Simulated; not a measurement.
Records of electronic-structure calculations.

```json
{"subject": "YSc3: relaxing a made-up structure", "lattice_ang": [[4.6627, -0.0, 0.0], [-0.0, 4.6627, 0.0], [-0.0, 0.0, 4.6627]], "atoms": [["Y", 0.0, 1.0, 1.0], ["Sc", 0.5, 0.0, 0.5], ["Sc", 0.5, 0.5, 0.0], ["Sc", 1.0, 0.5, 0.5]], "method": "DFT, PBEsol, plane-wave PAW, files of the set soft_1, scalar-relativistic, no spin, cell and ions relaxed at zero pressure; PAW set soft_1 (and 1 further level or step)", "program": "unnamed code", "settings_of_one_run": "cutoff 420 eV, 6×6×6 k-mesh, Fermi-Dirac occupations, smearing width 0.05 eV, PAW set soft 1", "cost": "2 runs, 5.6 s in all on 4 threads of Arm Neoverse V2, shared host (the runs of this entry)", "notes": "Bands cross the Fermi level, so it is a metal or semimetal at this level.", "results": {"space_group_relaxed": "Pm-3m", "conventional_cell": "a = 4.663, b = 4.663, c = 4.663 Å; α = 90.0°, β = 90.0°, γ = 90.0°", "volume_per_atom": "25.34 Å³ (guess 24.54)"}}
```

[Logs are printed without paths, hosts, clocks, repeated set-up lines and the standing remarks that a program may print on its own settings, such as how far it seeks lower states.]

[Hosts, paths, dates, database ids (printed as entryN), source tags and the programs' standing remarks are cut or masked in the printed files.]
